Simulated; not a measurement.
Records of electronic-structure calculations.

```cif
data_crsi2p4
_symmetry_space_group_name_H-M 'P 1'
_symmetry_Int_Tables_number 1
_cell_length_a 3.3643
_cell_length_b 3.3643
_cell_length_c 38.5067
_cell_angle_alpha 90.000
_cell_angle_beta 90.000
_cell_angle_gamma 120.000
_cell_volume 377.45
loop_
_atom_site_label
_atom_site_type_symbol
_atom_site_fract_x
_atom_site_fract_y
_atom_site_fract_z
_atom_site_occupancy
P1 P 0.00000 0.00000 0.22074 1
Si2 Si 0.33333 0.66667 0.24847 1
P3 P 0.33333 0.66667 0.30678 1
Cr4 Cr 0.00000 0.00000 0.34086 1
P5 P 0.33333 0.66667 0.37493 1
Si6 Si 0.33333 0.66667 0.43319 1
P7 P 0.00000 0.00000 0.46092 1
P8 P 0.33333 0.66667 0.53908 1
Si9 Si 0.00000 0.00000 0.56681 1
P10 P 0.00000 0.00000 0.62507 1
Cr11 Cr 0.33333 0.66667 0.65914 1
P12 P 0.00000 0.00000 0.69322 1
Si13 Si 0.00000 0.00000 0.75153 1
P14 P 0.33333 0.66667 0.77926 1
_calc_subject 'Simulated STM of CrSi2P4, 2 layers, AA''
_calc_method 'plane-wave DFT, PBE-D4, built-in PAW; Tersoff-Hamann images (and 1 further level or step)'
_calc_program 'unnamed code'
_calc_settings_of_one_run 'cutoff 420 eV, 18×18×1 k-mesh, Fermi-Dirac occupations, smearing width 0.05 eV, surface CrSi2P4, 2 layers, AA', biases (-1, -1.5, -2.5, 1, 1.5, 2.5) V, heights (3.5) Å'
_calc_cost '4 runs, 12 min in all on 4 threads of Arm Neoverse V1, shared host (the runs of this entry)'
_calc_notes 'The program’s warnings: xc potential rough in thin density. The first relaxation ran with spin and lost its moment, and the later runs have none; other magnetic states were not tried. The outer anions sit over the metal atoms, one of several polytypes of such layers and not the lowest for every compound.'
_calc_filled_states_sample_bias_minus_1_v_setpoint_the_mean_density_at_3p5_a 'corrugation 0.13 Å, highest over P'
_calc_filled_states_sample_bias_minus_1p5_v_setpoint_the_mean_density_at_3p5_a 'corrugation 0.20 Å, highest over P'
_calc_filled_states_sample_bias_minus_2p5_v_setpoint_the_mean_density_at_3p5_a 'corrugation 0.28 Å, highest over P'
_calc_empty_states_sample_bias_plus_1_v_setpoint_the_mean_density_at_3p5_a 'corrugation 0.22 Å, highest over P'
_calc_empty_states_sample_bias_plus_1p5_v_setpoint_the_mean_density_at_3p5_a 'corrugation 0.16 Å, highest over P'
_calc_empty_states_sample_bias_plus_2p5_v_setpoint_the_mean_density_at_3p5_a 'corrugation 0.020 Å, highest over P'
```

[Logs are printed without paths, hosts, clocks, repeated set-up lines and the standing remarks that a program may print on its own settings, such as how far it seeks lower states.]

[Hosts, paths, dates, database ids (printed as entryN), source tags and the programs' standing remarks are cut or masked in the printed files.]
